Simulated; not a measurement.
**Simulated STM of Cu(111)-(2x1)-Pb surface alloy**

Wanted: filled- and empty-state images of Cu(111)-(2x1)-Pb surface alloy.

Method: plane-wave DFT, PBE, built-in PAW, in the first sound run; inputs show where later runs differ.

## Step 1: The starting structure

The cell holds 8 atoms: 7 Cu and 1 Pb. Its edges and angles: a = 5.105 Å, b = 2.553 Å, c = 23.777 Å, α = 90.0°, β = 90.0°, γ = 60.0°. Vacuum lies along c.

## Step 2: Relaxing the slab

The structure is relaxed first, because levels and dipoles at a surface follow the positions of the outer atoms.

input.yaml reads:

```yaml
crystal:
  lattice:
    - [5.1053109602, 0.0, 0.0]
    - [1.27632774, 2.2106644929, 0.0]
    - [0.0, 0.0, 23.7767034153]
  atoms:
    - { symbol: Cu, position: [0.0, 0.0, 0.3574927883] }
    - { symbol: Cu, position: [0.5, 0.0, 0.3574927883] }
    - { symbol: Cu, position: [0.16666667, 0.33333333, 0.4451514698] }
    - { symbol: Cu, position: [0.66666667, 0.33333333, 0.4451514698] }
    - { symbol: Cu, position: [0.33333333, 0.66666667, 0.5328101513] }
    - { symbol: Cu, position: [0.83333333, 0.66666667, 0.5328101513] }
    - { symbol: Cu, position: [0.0, 0.0, 0.6204688328] }
    - { symbol: Pb, position: [0.5, 0.0, 0.6425072117] }
kpoints:
  mp_grid: { grid: [6, 12, 1] }
hamiltonian:
  xc: pbe
scf:
  occupations: { method: fermi_dirac, width: 0.1 }
  convergence: { dr2_threshold: 1.0e-08 }
efield:
  axis: 3
  dipole_correction: true
  ramp_position: 0.97
  ramp_width: 0.06
relax:
  f_tol: 0.015
  max_steps: 90
  constraints: [{ sites: [0, 1, 2, 3] }]
output:
  write_potential: true
  write_density: true
  volumetric_format: npy
```

The run is started by

```console
$ dft run input.yaml --threads 4 --pin off --max-ram 6144MiB --backend cpu --events-out ev --progress --plain --runs-dir out
```

Numbers of over 12 decimals in the logs are rounded to 6 here.

What it wrote:

```text
Engine: dft, x86_64-unknown-linux-gnu
Pseudopotentials: kind: paw
Pseudopotential: Cu, paw, valence charge 19, recommended cutoff 420 eV (normal), Cu.paw
Pseudopotential: Pb, paw, valence charge 14, recommended cutoff 420 eV (normal), Pb.paw
Functional definition: PBE
  parameter kappa = 0.804
  parameter beta = 0.066725
  exchange = pbe_x(kappa = kappa, mu = beta*pi^2/3)
  correlation = pbe_c(beta = beta)
Crystal: 8 atoms, lattice volume = 268.347 Å³
Basis set: ecut = 420 eV, 5317 PW (Γ), exchange–correlation on 72×36×320 points (8 copies of the dense FFT grid, shifted against one another)
Bands: 89, of which v1, the nominal top of the filled ones, is band 74 counted from 1 (73 counted from 0)
Symmetry: 2 space group operations
Space group: Pm (ITA 6), of the structure as read, at distance tolerance 6.5e-5 Å
k-points: 25 of 72 (time reversal used)
Non-local potential: Cu, projectors of the file, l = 0: 3, l = 1: 2, l = 2: 3, l = 3: 1
Non-local potential: Pb, projectors of the file, l = 0: 2, l = 1: 2, l = 2: 2, l = 3: 2
PAW form: soft (Blöchl's): semilocal exchange-correlation on the pseudo side does not see the compensation charge
PAW one-centre angular grid: Cu, 590 points (default); XC on 64 Gauss nodes
PAW one-centre angular grid: Pb, 590 points (default); XC on 64 Gauss nodes
Initial density: superposition of atomic densities (neutral atoms: chi_scale 0, normalization atom), corrected by the library's trained network
Initial wavefunctions: pseudopotential atomic-orbital guess
Functional: x = pbe(κ = 0.804, μ = 0.219515), c = pbe(β = 0.066725)
SCF iter   1: F=—  HF=-58279.507029 eV  |F-HF|=—  |Δ(HF+E_count)|=         —  Δρ=2.20e-3  dr2=4.51e-2  ethr=1.77e-3  p=0.069 e·Å  D=4.65e-2 V/Å  ΔV_dip=-1.11 eV  dr2_dipole=6.86e-3  V_vac-E_F(+/−)=3.66/4.76 eV  ⟨swp⟩=8.6  Hψ=10823  notcnv=0  defer=83
efield: sawtooth ramp at fractional position 0.9700 (set: `efield.ramp_position`, or a place that a band, a saddle search or an elastic batch's reference lends), width 0.0600; the density the first Hamiltonian is built on has a dipole p = 0.069 e·Å; the dipole correction subtracts the counter field D = 4.65e-2 V/Å, which shifts the + side's vacuum level by -1.11 eV against the − side's; the planar-averaged density in the ramp window peaks in size at 4.3e-5 e/Å³
preconditioner: auto → LDOS  [metal: Δε(μ)=0.033 eV  Ē_g=9.898 eV  σ=0.100 eV  W_gap=0.08  n_scr=50 (ndim 8)  ℏωp=21.6 eV  f_vac=0.583  D(μ)=3.03/eV (n_scr^D=12)  β→1.0]
SCF iter   2: F=—  HF=-58279.519540 eV  |F-HF|=—  |Δ(HF+E_count)|=   1.25e-2  Δρ=4.35e-3  dr2=4.83e-2  ethr=3.07e-5  p=0.080 e·Å  D=5.42e-2 V/Å  ΔV_dip=-1.29 eV  dr2_dipole=1.61e-5  V_vac-E_F(+/−)=3.61/4.90 eV  ⟨swp⟩=2.7  Hψ=4855  notcnv=0  defer=137
SCF iter   3: F=—  HF=-58279.513840 eV  |F-HF|=—  |Δ(HF+E_count)|=   5.70e-3  Δρ=3.80e-3  dr2=2.38e-2  ethr=3.07e-5  p=0.078 e·Å  D=5.27e-2 V/Å  ΔV_dip=-1.25 eV  dr2_dipole=3.78e-4  V_vac-E_F(+/−)=3.57/4.82 eV  ⟨swp⟩=2.0  Hψ=4188  notcnv=0  defer=137
SCF iter   4: F=—  HF=-58279.508993 eV  |F-HF|=—  |Δ(HF+E_count)|=   4.85e-3  Δρ=3.38e-4  dr2=6.32e-4  ethr=1.62e-5  p=0.079 e·Å  D=5.34e-2 V/Å  ΔV_dip=-1.27 eV  dr2_dipole=3.72e-7  V_vac-E_F(+/−)=3.57/4.84 eV  ⟨swp⟩=2.1  Hψ=3176  notcnv=0  defer=137
SCF iter   5: F=—  HF=-58279.508818 eV  |F-HF|=—  |Δ(HF+E_count)|=   1.76e-4  Δρ=1.90e-4  dr2=7.05e-5  ethr=4.30e-7  p=0.079 e·Å  D=5.36e-2 V/Å  ΔV_dip=-1.27 eV  dr2_dipole=3.86e-7  V_vac-E_F(+/−)=3.57/4.84 eV  ⟨swp⟩=2.4  Hψ=3720  notcnv=0  defer=137
SCF iter   6: F=—  HF=-58279.508807 eV  |F-HF|=—  |Δ(HF+E_count)|=   1.09e-5  Δρ=9.23e-5  dr2=1.53e-5  ethr=4.80e-8  p=0.080 e·Å  D=5.38e-2 V/Å  ΔV_dip=-1.28 eV  dr2_dipole=2.60e-7  V_vac-E_F(+/−)=3.57/4.85 eV  ⟨swp⟩=2.1  Hψ=3132  notcnv=0  defer=137
SCF iter   7: F=—  HF=-58279.508838 eV  |F-HF|=—  |Δ(HF+E_count)|=   3.13e-5  Δρ=3.30e-5  dr2=3.06e-6  ethr=1.04e-8  p=0.080 e·Å  D=5.39e-2 V/Å  ΔV_dip=-1.28 eV  dr2_dipole=3.18e-7  V_vac-E_F(+/−)=3.57/4.85 eV  ⟨swp⟩=2.4  Hψ=3992  notcnv=0  defer=137
SCF iter   8: F=—  HF=-58279.508870 eV  |F-HF|=—  |Δ(HF+E_count)|=   3.23e-5  Δρ=2.09e-5  dr2=1.23e-6  ethr=2.08e-9  p=0.080 e·Å  D=5.39e-2 V/Å  ΔV_dip=-1.28 eV  dr2_dipole=2.26e-7  V_vac-E_F(+/−)=3.57/4.85 eV  ⟨swp⟩=2.1  Hψ=3166  notcnv=0  defer=123
SCF iter   9: F=—  HF=-58279.508871 eV  |F-HF|=—  |Δ(HF+E_count)|=   1.70e-7  Δρ=7.14e-6  dr2=2.10e-7  ethr=8.34e-10  p=0.080 e·Å  D=5.39e-2 V/Å  ΔV_dip=-1.28 eV  dr2_dipole=6.67e-8  V_vac-E_F(+/−)=3.57/4.85 eV  ⟨swp⟩=2.0  Hψ=2776  notcnv=0  defer=123
SCF iter  10: F=—  HF=-58279.508871 eV  |F-HF|=—  |Δ(HF+E_count)|=   8.33e-8  Δρ=2.55e-6  dr2=3.12e-8  ethr=1.43e-10  p=0.080 e·Å  D=5.40e-2 V/Å  ΔV_dip=-1.28 eV  dr2_dipole=8.50e-9  V_vac-E_F(+/−)=3.57/4.85 eV  ⟨swp⟩=2.0  Hψ=2973  notcnv=0  defer=123
SCF iter  11: F=-58279.508871 eV  HF=-58279.508871 eV  |F-HF|=3.04e-8  |Δ(HF+E_count)|=   4.57e-8  Δρ=1.54e-6  dr2=5.24e-9  ethr=6.80e-12  p=0.080 e·Å  D=5.40e-2 V/Å  ΔV_dip=-1.28 eV  dr2_dipole=1.38e-10  V_vac-E_F(+/−)=3.57/4.85 eV  ⟨swp⟩=10.4  Hψ=15609  notcnv=0
SCF 1 converged in 11 iterations: F = -58279.508871 eV  dr2 = 5.24e-9
  greatest PAW one-centre occupation: 1.000 electrons in one spin orbital (limit 2), on the Cu atom at site 6 (counted from 0), in its partial waves of l = 0
relax step   1: F+E_penalty+E_count = -58279.50887070 eV  Δ(F+E_penalty+E_count) = +0.000e0 eV  max|allowed force component| = 1.027e0 eV/Å  Δτ_max = 0.0000 Å  (11 SCF iters, accepted)
Initial density: handed on by an earlier stage of this run
Initial wavefunctions: those handed on with the density
iter 1 solved again at ethr=2.92e-5 eV; its pass at ethr=3.10e-3 eV (dr2=4.30e-2 eV) is discarded
SCF iter   1: F=—  HF=-58279.703794 eV  |F-HF|=—  |Δ(HF+E_count)|=         —  Δρ=3.93e-3  dr2=4.18e-2  ethr=2.92e-5  p=0.080 e·Å  D=5.40e-2 V/Å  ΔV_dip=-1.28 eV  dr2_dipole=5.97e-3  V_vac-E_F(+/−)=3.57/4.85 eV  ⟨swp⟩=2.0  Hψ=10321  notcnv=0  defer=81
efield: sawtooth ramp at fractional position 0.9700 (set: `efield.ramp_position`, or a place that a band, a saddle search or an elastic batch's reference lends), width 0.0600; the density the first Hamiltonian is built on has a dipole p = 0.080 e·Å; the dipole correction subtracts the counter field D = 5.40e-2 V/Å, which shifts the + side's vacuum level by -1.28 eV against the − side's; the planar-averaged density in the ramp window peaks in size at 2.5e-5 e/Å³
preconditioner: auto → LDOS  [metal: Δε(μ)=0.036 eV  Ē_g=9.829 eV  σ=0.100 eV  W_gap=0.09  n_scr=50 (ndim 8)  ℏωp=21.6 eV  f_vac=0.576  D(μ)=3.57/eV (n_scr^D=20)  β→1.0]
[...]
SCF 3 converged in 12 iterations: F = -58279.856383 eV  dr2 = 3.59e-9
relax step   3: F+E_penalty+E_count = -58279.85638258 eV  Δ(F+E_penalty+E_count) = -1.585e-1 eV  max|allowed force component| = 4.395e-1 eV/Å  Δτ_max = 0.1934 Å  (12 SCF iters, accepted)
[...]
relax step   4: F+E_penalty+E_count = -58279.91462551 eV  Δ(F+E_penalty+E_count) = -5.824e-2 eV  max|allowed force component| = 1.516e-1 eV/Å  Δτ_max = 0.1979 Å  (11 SCF iters, accepted)
[...]
relax step   5: F+E_penalty+E_count = -58279.92816513 eV  Δ(F+E_penalty+E_count) = -1.354e-2 eV  max|allowed force component| = 2.566e-2 eV/Å  Δτ_max = 0.1396 Å  (11 SCF iters, accepted)
[...]
relax step   6: F+E_penalty+E_count = -58279.92861425 eV  Δ(F+E_penalty+E_count) = -4.491e-4 eV  max|allowed force component| = 5.666e-3 eV/Å  Δτ_max = 0.0219 Å  (9 SCF iters, accepted)
SCF iter   1: F=—  HF=-58279.929587 eV  |F-HF|=—  |Δ(HF+E_count)|=         —  Δρ=1.10e-3  dr2=1.86e-3  ethr=1.29e-5  p=0.074 e·Å  D=4.96e-2 V/Å  ΔV_dip=-1.18 eV  dr2_dipole=1.18e-5  V_vac-E_F(+/−)=3.69/4.87 eV  ⟨swp⟩=4.4  Hψ=6641  notcnv=0  defer=140
efield: sawtooth ramp at fractional position 0.9700 (set: `efield.ramp_position`, or a place that a band, a saddle search or an elastic batch's reference lends), width 0.0600; the density the first Hamiltonian is built on has a dipole p = 0.074 e·Å; the dipole correction subtracts the counter field D = 4.96e-2 V/Å, which shifts the + side's vacuum level by -1.18 eV against the − side's; the planar-averaged density in the ramp window peaks in size at 1.7e-5 e/Å³
preconditioner: auto → LDOS  [metal: Δε(μ)=0.026 eV  Ē_g=9.649 eV  σ=0.100 eV  W_gap=0.07  n_scr=50 (ndim 8)  ℏωp=21.6 eV  f_vac=0.558  D(μ)=3.78/eV (n_scr^D=22)  β→1.0]
SCF iter   2: F=—  HF=-58279.928899 eV  |F-HF|=—  |Δ(HF+E_count)|=   6.88e-4  Δρ=3.57e-4  dr2=5.22e-4  ethr=1.26e-6  p=0.074 e·Å  D=4.96e-2 V/Å  ΔV_dip=-1.18 eV  dr2_dipole=1.10e-5  V_vac-E_F(+/−)=3.69/4.87 eV  ⟨swp⟩=2.1  Hψ=4271  notcnv=0  defer=140
SCF iter   3: F=—  HF=-58279.928752 eV  |F-HF|=—  |Δ(HF+E_count)|=   1.47e-4  Δρ=2.33e-4  dr2=1.03e-4  ethr=3.55e-7  p=0.074 e·Å  D=4.96e-2 V/Å  ΔV_dip=-1.18 eV  dr2_dipole=1.61e-6  V_vac-E_F(+/−)=3.69/4.87 eV  ⟨swp⟩=2.4  Hψ=3985  notcnv=0  defer=140
SCF iter   4: F=—  HF=-58279.928744 eV  |F-HF|=—  |Δ(HF+E_count)|=   8.70e-6  Δρ=1.59e-4  dr2=3.97e-5  ethr=6.99e-8  p=0.074 e·Å  D=4.96e-2 V/Å  ΔV_dip=-1.18 eV  dr2_dipole=5.95e-7  V_vac-E_F(+/−)=3.69/4.87 eV  ⟨swp⟩=2.8  Hψ=4157  notcnv=0  defer=140
SCF iter   5: F=—  HF=-58279.928713 eV  |F-HF|=—  |Δ(HF+E_count)|=   3.02e-5  Δρ=3.58e-5  dr2=2.73e-6  ethr=2.70e-8  p=0.074 e·Å  D=4.96e-2 V/Å  ΔV_dip=-1.18 eV  dr2_dipole=1.30e-7  V_vac-E_F(+/−)=3.69/4.87 eV  ⟨swp⟩=2.2  Hψ=3010  notcnv=0  defer=140
SCF iter   6: F=—  HF=-58279.928768 eV  |F-HF|=—  |Δ(HF+E_count)|=   5.42e-5  Δρ=1.77e-5  dr2=6.26e-7  ethr=1.85e-9  p=0.074 e·Å  D=4.97e-2 V/Å  ΔV_dip=-1.18 eV  dr2_dipole=2.28e-8  V_vac-E_F(+/−)=3.69/4.87 eV  ⟨swp⟩=2.0  Hψ=3500  notcnv=0  defer=140
SCF iter   7: F=—  HF=-58279.928768 eV  |F-HF|=—  |Δ(HF+E_count)|=   4.99e-8  Δρ=4.39e-6  dr2=4.14e-8  ethr=4.26e-10  p=0.074 e·Å  D=4.97e-2 V/Å  ΔV_dip=-1.18 eV  dr2_dipole=1.47e-9  V_vac-E_F(+/−)=3.69/4.87 eV  ⟨swp⟩=2.0  Hψ=3095  notcnv=0  defer=140
SCF iter   8: F=—  HF=-58279.928768 eV  |F-HF|=—  |Δ(HF+E_count)|=   8.62e-8  Δρ=2.27e-6  dr2=1.29e-8  ethr=6.80e-12  p=0.074 e·Å  D=4.97e-2 V/Å  ΔV_dip=-1.18 eV  dr2_dipole=3.86e-10  V_vac-E_F(+/−)=3.69/4.87 eV  ⟨swp⟩=10.5  Hψ=16094  notcnv=0
SCF iter   9: F=-58279.928768 eV  HF=-58279.928768 eV  |F-HF|=1.19e-8  |Δ(HF+E_count)|=   2.62e-8  Δρ=1.07e-6  dr2=3.06e-9  ethr=6.80e-12  p=0.074 e·Å  D=4.97e-2 V/Å  ΔV_dip=-1.18 eV  dr2_dipole=8.38e-12  V_vac-E_F(+/−)=3.69/4.87 eV  ⟨swp⟩=9.4  Hψ=13993  notcnv=0
SCF 7 converged in 9 iterations: F = -58279.928768 eV  dr2 = 3.06e-9
relax step   7: F+E_penalty+E_count = -58279.92876784 eV  Δ(F+E_penalty+E_count) = -1.536e-4 eV  max|allowed force component| = 5.412e-3 eV/Å  Δτ_max = 0.0236 Å  (9 SCF iters, accepted)
NSCF: frozen V_eff on 25 k-points
the band table was solved once a step of the walk had ended and its energy, with any forces and stress, was formed, with the checks that follow a solve (11711 applications of the Hamiltonian). They found nothing against the state; the energy, forces and stress were not computed again (output.eigenvalues in the input reference)
WARN: The output density's exchange-correlation potential varies sharply where the density is thin. Do not read a vacuum level from v_tot or v_xc, or from such a field of the output density. On a cell that repeats whose density bears no net charge and no dipole along the vacuum's axis use v_es (v_loc + v_h of the components); under efield.dipole_correction with no amplitude use v_es + v_field, which holds any externa [...]
SCF converged after 9 iterations
Free energy (F): -58279.928768 eV
Harris-Foulkes:  -58279.928768 eV  (|F-HF|=1.19e-8)
Internal energy: -58279.814247 eV  (E = F + TS)
E sigma→0 (E₀):  -58279.871507 eV
Entropy (-TS):   -0.114521 eV (-14.315 meV/atom)
Fermi energy:    3.907450 eV
Dipole field:    D = 0.049665 V/Å  (p = 0.073652 e·Å, saw-weighted, corrected)
Work function:   Φ+ = 3.6904 eV   Φ− = 4.8713 eV
Levels:          The Fermi level and band energies are counted from a zero that moves with the ramp; work functions are not
--- Per-component energies (eV) ---
  E_band       = -4347.943682
  E_kinetic    = 2392.336847
  E_local      = -311018.499320  (includes V_loc(G=0)·N_el)
  E_nonlocal   = 3087.004898
  E_hartree    = 152821.553159
  E_xc         = -845.067854
  E_vxc        = -937.969208  (∫ρ·V_xc dr)
  E_paw        = -22055.730678  (= ΣΔE_a)
  E_vpaw       = -3515.791185  (= ΣTr[D̂ρ^β])
  E_aug_tail   = 0.001922  (compensation charges beyond the density's cutoff)
  E_efield     = 0.001829  (sawtooth field / dipole correction)
  E_vefield    = 1.883280  (∫n·V_field dr)
  E_ewald      = 117338.584950
  E_smearing   = -0.114521  (= −TS)
  E_closure    = -0.000000  (closes the sum)
  Σ components = -58279.928768   (vs F -58279.928768, Δ=0.00e0)
--- Forces (eV/Å), atoms counted from 1 ---
  atom   1  Cu     0.00217670    -0.00125672     0.02059720
  atom   2  Cu    -0.01264926     0.00730305    -0.03349241
  atom   3  Cu     0.09267416    -0.05350545     0.03631520
  atom   4  Cu    -0.07859471     0.04537668    -0.02005003
  atom   5  Cu     0.00174147    -0.00100544     0.00541160
  atom   6  Cu    -0.00432986     0.00249984    -0.00301938
  atom   7  Cu    -0.00082129     0.00047417    -0.00372260
  atom   8  Pb    -0.00021269     0.00012280    -0.00204764
  max |Σ_I F_I| component: 1.55e-5 eV/Å
--- Band table (eV; the first three rows and the last of 25) ---
  k-point 0: bands = [... 70 lower, 2.4595, 2.6335, 2.9356, 2.9713, 4.0058, 4.1679, 4.9852, 5.3976, ... 11 higher]
  k-point 1: bands = [... 70 lower, 2.3443, 2.4797, 2.9449, 3.3453, 3.9556, 4.4560, 5.0119, 6.1230, ... 11 higher]
  k-point 2: bands = [... 70 lower, 2.4317, 2.5198, 3.0027, 3.8903, 4.0363, 4.9354, 5.5723, 6.9701, ... 11 higher]
  k-point 24: bands = [... 70 lower, 3.8651, 3.8735, 4.5759, 4.7962, 5.9871, 6.8933, 8.1618, 8.8644, ... 11 higher]
--- Relaxed structure (7 steps of the walk, 7 accepted, 0 SCFs on fresh bases) ---
  F+E_penalty+E_count = -58279.92876784 eV   max|allowed force component| = 5.412e-3 eV/Å
  atoms:
    - { symbol: Cu, position: [0.0, 0.0, 0.3574927883] }
    - { symbol: Cu, position: [0.500000, 0, 0.3574927883] }
    - { symbol: Cu, position: [0.166667, 0.333333, 0.4451514698] }
    - { symbol: Cu, position: [0.66666667, 0.333333, 0.4451514698] }
    - { symbol: Cu, position: [0.339479, 0.660521, 0.534927] }
    - { symbol: Cu, position: [0.834060, 0.665940, 0.531493] }
    - { symbol: Cu, position: [-0.016934, 0.016934, 0.616800] }
    - { symbol: Pb, position: [0.484071, 0.015929, 0.673328] }
```

The job ended after 81 s (4 threads of Intel Xeon at 2.60GHz (Ice Lake), shared host; peak memory 1.1 GiB).

The steps of the relaxation:

| step | energy less that of the first step (eV) | largest force component (eV/Å) |
| --- | --- | --- |
| 1 | 0.0000 | 1.0267 |
| 2 | -0.1890 | 0.7164 |
| 3 | -0.3475 | 0.4395 |
| 4 | -0.4058 | 0.1516 |
| 5 | -0.4193 | 0.0257 |
| 6 | -0.4197 | 0.0057 |
| 7 | -0.4199 | 0.0054 |

The run keeps the 2 symmetry operations that it works with, so distortions that break them were not tested.

The atoms that moved most (Å):

| atom | dx | dy | dz | length |
| --- | --- | --- | --- | --- |
| Pb8 | -0.061 | 0.035 | 0.733 | 0.736 |
| Cu7 | -0.065 | 0.037 | -0.087 | 0.115 |
| Cu5 | 0.024 | -0.014 | 0.050 | 0.057 |
| Cu6 | 0.003 | -0.002 | -0.031 | 0.031 |

This step gave:

```
energy at zero smearing        : -58279.8715 eV
work function, upper face      : 3.690 eV
work function, lower face      : 4.871 eV
dipole along the normal        : 0.07365 e·Å
step between the vacuum levels : -1.181 eV
```

The relaxation took 7 steps and lowered the energy by 0.42 eV; the largest force on the free atoms ends at 0.0054 eV/Å.

The work function of the upper face is 3.69 eV.

[end of part 1 of 3]

[Logs are printed without paths, hosts, clocks, repeated set-up lines and the standing remarks that a program may print on its own settings, such as how far it seeks lower states.]

[Hosts, paths, dates, database ids (printed as entryN), source tags and the programs' standing remarks are cut or masked in the printed files.]
